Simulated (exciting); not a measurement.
## N K-edge absorption of Be3N2, all-electron BSE

How far do the exchange and direct terms reshape the N K edge of Be3N2?

Method: X-ray absorption, core-level Bethe-Salpeter equation, exchange and statically screened direct term, Tamm-Dancoff, all-electron LAPW+lo LDA, in exciting sodium.

## 1. Set-up

The structure is hexagonal, space group P6_3/mmc (No. 194). Conventional cell: a = 2.842 Å, b = 2.842 Å, c = 9.747 Å, α = 90.00°, β = 90.00°, γ = 120.00°. N has 5 Be at 1.64 to 1.67 Å nearest. Nearest to N lie 6 Be at 1.81 Å. Nearest to Be lie 3 N at 1.64 Å. Nearest to Be lie 4 N at 1.67 to 1.81 Å. Farther neighbours and most contacts between anions are not listed.

Coordinates:

```cif
data_structure
_symmetry_space_group_name_H-M 'P 1'
_symmetry_Int_Tables_number 1
_cell_length_a 2.8417
_cell_length_b 2.8417
_cell_length_c 9.7468
_cell_angle_alpha 90.000
_cell_angle_beta 90.000
_cell_angle_gamma 120.000
_cell_volume 68.16
loop_
_atom_site_label
_atom_site_type_symbol
_atom_site_fract_x
_atom_site_fract_y
_atom_site_fract_z
_atom_site_occupancy
N1 N 0.66667 0.33333 0.75000 1
N2 N 0.33333 0.66667 0.25000 1
N3 N 0.00000 0.00000 0.50000 1
N4 N 0.00000 0.00000 0.00000 1
Be5 Be 0.00000 0.00000 0.75000 1
Be6 Be 0.00000 0.00000 0.25000 1
Be7 Be 0.33333 0.66667 0.42151 1
Be8 Be 0.66667 0.33333 0.92151 1
Be9 Be 0.66667 0.33333 0.57849 1
Be10 Be 0.33333 0.66667 0.07849 1
```

Differences between curves are given as r.m.s. difference over r.m.s. height.

## 2. Ground state

The species files are the program's own, with muffin-tin radii set in the input.

input.xml reads:

```
<input>
  <title>Be3N2</title>
  <structure speciespath="." autormt="false" epslat="1.0e-5">
    <crystal>
      <basevect>5.3699954708 0.0000000000 0.0000000000</basevect>
      <basevect>-2.6849977355 4.6505524959 0.0000000000</basevect>
      <basevect>0.0000000000 0.0000000000 18.4188600858</basevect>
    </crystal>
    <species speciesfile="N.xml" rmt="1.504">
      <atom coord="0.6666666667 0.3333333333 0.7500000000"/>
      <atom coord="0.3333333333 0.6666666667 0.2500000000"/>
      <atom coord="0.0000000000 0.0000000000 0.5000000000"/>
      <atom coord="0.0000000000 0.0000000000 0.0000000000"/>
    </species>
    <species speciesfile="Be.xml" rmt="1.504">
      <atom coord="0.0000000000 0.0000000000 0.7500000000"/>
      <atom coord="0.0000000000 0.0000000000 0.2500000000"/>
      <atom coord="0.3333333333 0.6666666667 0.4215140300"/>
      <atom coord="0.6666666667 0.3333333333 0.9215140300"/>
      <atom coord="0.6666666667 0.3333333333 0.5784859700"/>
      <atom coord="0.3333333333 0.6666666667 0.0784859700"/>
    </species>
  </structure>
  <groundstate do="fromscratch" xctype="LDA_PW" ngridk="6 6 2" rgkmax="6.5" gmaxvr="14" nempty="8" swidth="0.001" maxscl="100" epsengy="1e-5"/>
</input>
```

Command:

```console
OMP_NUM_THREADS=1 mpirun -n 2 exciting
```

The program printed:

```text
EXCITING SODIUM started
********************************************************************************
* Ground-state run starting from atomic densities                              *
********************************************************************************
+ Starting initialization                                                      +
 Lattice vectors (cartesian) :
      5.3699954708      0.0000000000      0.0000000000
     -2.6849977355      4.6505524959      0.0000000000
      0.0000000000      0.0000000000     18.4188600858
 Reciprocal lattice vectors (cartesian) :
      1.1700541167      0.6755310593     -0.0000000000
      0.0000000000      1.3510621185      0.0000000000
      0.0000000000     -0.0000000000      0.3411278048
 Unit cell volume                           :     459.9824047818
 Brillouin zone volume                      :       0.5392602214
 Species :    1 (N)
     parameters loaded from                 :    N.xml
     name                                   :    nitrogen
     nuclear charge                         :      -7.00000000
     electronic charge                      :       7.00000000
     atomic mass                            :   25532.72506000
     muffin-tin radius                      :       1.50400000
     # of radial points in muffin-tin       :     250
     atomic positions (lattice) :
       1 :   0.00000000  0.00000000  0.00000000
       2 :   0.66666667  0.33333333  0.50000000
       3 :   0.33333333  0.66666667  0.75000000
       4 :   0.33333333  0.66666667  0.25000000
 Species :    2 (Be)
     parameters loaded from                 :    Be.xml
     name                                   :    beryllium
     nuclear charge                         :      -4.00000000
     electronic charge                      :       4.00000000
     atomic mass                            :   16428.20279000
     muffin-tin radius                      :       1.50400000
     # of radial points in muffin-tin       :     250
     atomic positions (lattice) :
       1 :   0.33333333  0.66666667  0.00000000
       2 :   0.33333333  0.66666667  0.50000000
       3 :   0.66666667  0.33333333  0.67151403
       4 :   0.00000000  0.00000000  0.17151403
       5 :   0.00000000  0.00000000  0.82848597
       6 :   0.66666667  0.33333333  0.32848597
 Total number of atoms per unit cell        :      10
 Spin treatment                             :    spin-unpolarised
 Number of Bravais lattice symmetries       :      24
 Number of crystal symmetries               :      24
 k-point grid                               :       6    6    2
 Total number of k-points                   :      14
 k-point set is reduced with crystal symmetries
 R^MT_min * |G+k|_max (rgkmax)              :       6.50000000
 Species with R^MT_min                      :       1 (N)
 Maximum |G+k| for APW functions            :       4.32180851
 Maximum |G| for potential and density      :      14.00000000
 G-vector grid sizes                        :      24    24    90
 Total number of G-vectors                  :   21305
 Maximum angular momentum used for
     APW functions                          :       8
     computing H and O matrix elements      :       8
     potential and density                  :       8
     inner part of muffin-tin               :       2
 Total nuclear charge                       :     -52.00000000
 Total electronic charge                    :      52.00000000
 Total core charge                          :      20.00000000
 Total valence charge                       :      32.00000000
 Number of empty states                     :       8
 Total number of valence states             :      25
 Maximum Hamiltonian size                   :     671
 Maximum number of plane-waves              :     649
 Total number of local-orbitals             :      22
 Exchange-correlation type                  :       3
     Perdew-Wang, Phys. Rev. B 45, 13244 (1992)
 Smearing scheme                            :    Gaussian
 Smearing width                             :       0.00100000
 Using multisecant Broyden potential mixing
+ Ending initialization                                                        +
********************************************************************************
* Groundstate module started                                                   *
********************************************************************************
 Output level for this task is set to normal
+ Self-consistent loop started                                                 +
 Density and potential initialised from atomic data
+ SCF iteration number :    1                                                  +
 Total energy                               :      -314.05809716
 _______________________________________________________________
 Fermi energy                               :         0.25491191
 Kinetic energy                             :       299.63954365
 Coulomb energy                             :      -570.14921498
 Exchange energy                            :       -40.09377294
 Correlation energy                         :        -3.45465290
 DOS at Fermi energy (states/Ha/cell)       :         0.00000000
 Electron charges :
     core                                   :        20.00000000
     core leakage                           :         0.03559876
     valence                                :        32.00000000
     interstitial                           :        12.16389898
     charge in muffin-tin spheres :
                  atom     1     N          :         6.41698669
                  atom     2     N          :         6.41698669
                  atom     3     N          :         6.08359850
                  atom     4     N          :         6.08359850
                  atom     5    Be          :         2.52143616
                  atom     6    Be          :         2.52143616
                  atom     7    Be          :         2.44801458
                  atom     8    Be          :         2.44801458
                  atom     9    Be          :         2.44801458
                  atom    10    Be          :         2.44801458
     total charge in muffin-tins            :        39.83610102
     total charge                           :        52.00000000
 Estimated fundamental gap                  :         0.19887161
        valence-band maximum at    1      0.0000  0.0000  0.0000
     conduction-band minimum at    4      0.5000  0.0000  0.0000
[... further iterations ...]
| Convergence targets achieved. Performing final SCF iteration                 +
 Total energy                               :      -305.61740219
 _______________________________________________________________
 Fermi energy                               :         0.29294149
 Kinetic energy                             :       303.16307467
 Coulomb energy                             :      -566.08809708
 Exchange energy                            :       -39.27431754
 Correlation energy                         :        -3.41806224
 DOS at Fermi energy (states/Ha/cell)       :         0.00000000
 Electron charges :
     core                                   :        20.00000000
     core leakage                           :         0.03463425
     valence                                :        32.00000000
     interstitial                           :        13.50649409
     charge in muffin-tin spheres :
                  atom     1     N          :         5.84636109
                  atom     2     N          :         5.84636109
                  atom     3     N          :         5.71671014
                  atom     4     N          :         5.71671014
                  atom     5    Be          :         2.61225308
                  atom     6    Be          :         2.61225308
                  atom     7    Be          :         2.53571432
                  atom     8    Be          :         2.53571432
                  atom     9    Be          :         2.53571432
                  atom    10    Be          :         2.53571432
     total charge in muffin-tins            :        38.49350591
     total charge                           :        52.00000000
 Estimated fundamental gap                  :         0.11990072
        valence-band maximum at    1      0.0000  0.0000  0.0000
     conduction-band minimum at    4      0.5000  0.0000  0.0000
+ Self-consistent loop stopped                                                 +
 STATE.OUT is written
********************************************************************************
* Groundstate module stopped                                                   *
********************************************************************************
 Total time spent (seconds)                 :       112.22
| EXCITING SODIUM stopped                                                      =
```

Run time: 1.9 min. Hardware: 2 MPI ranks of Arm Neoverse V1, shared host.

The mesh shows a gap of 3.26 eV. Core levels (Dirac, from the valence top):

```tsv
atom	level	energy (eV)
N	1s1/2	-370.4
Be	1s1/2	-95.8
```

## 3. A richer basis for the empty states

Each species file gets more local orbitals, built from u and its energy derivative at 0.15 Ha and u at 0.9 Ha.

input.xml is that of step 2.

SPECIES.xml, added lines reads:

```
<lo l="L">  <!-- L = 0, 1, 2 -->
  <wf matchingOrder="0" trialEnergy="0.1500" searchE="false"/>
  <wf matchingOrder="1" trialEnergy="0.1500" searchE="false"/>
  <wf matchingOrder="0" trialEnergy="0.9000" searchE="false"/>
</lo>
```

Command:

```console
OMP_NUM_THREADS=1 mpirun -n 2 exciting
```

The program printed:

```text
EXCITING SODIUM started
********************************************************************************
* Ground-state run starting from atomic densities                              *
********************************************************************************
+ Starting initialization                                                      +
[... lattice and species ...]
 Spin treatment                             :    spin-unpolarised
 Number of Bravais lattice symmetries       :      24
[...]
total charge in muffin-tins            :        44.99077897
     total charge                           :        52.00000000
+ Self-consistent loop stopped                                                 +
 STATE.OUT is written
********************************************************************************
* Groundstate module stopped                                                   *
********************************************************************************
 Total time spent (seconds)                 :       222.52
| EXCITING SODIUM stopped                                                      =
[key lines of the parts left out:]
Total energy                               :      -334.18597082
Fermi energy                               :        -0.04260380
```

It took 3.7 min on 2 MPI ranks.

Against the first ground state the total energy moves by -77739 meV an atom and the gap by -3.26 eV. That is too much for a mere gain of freedom: a spurious state has entered, so the shipped basis is kept.

[end of part 1 of 3]

[Banner, clock and machine lines of the logs are left out without a mark of their own.]

[Logs are printed without paths, hosts, clocks, repeated set-up lines and the standing remarks that a program may print on its own settings, such as how far it seeks lower states.]

[Hosts, paths, dates, database ids (printed as entryN), source tags and the programs' standing remarks are cut or masked in the printed files.]
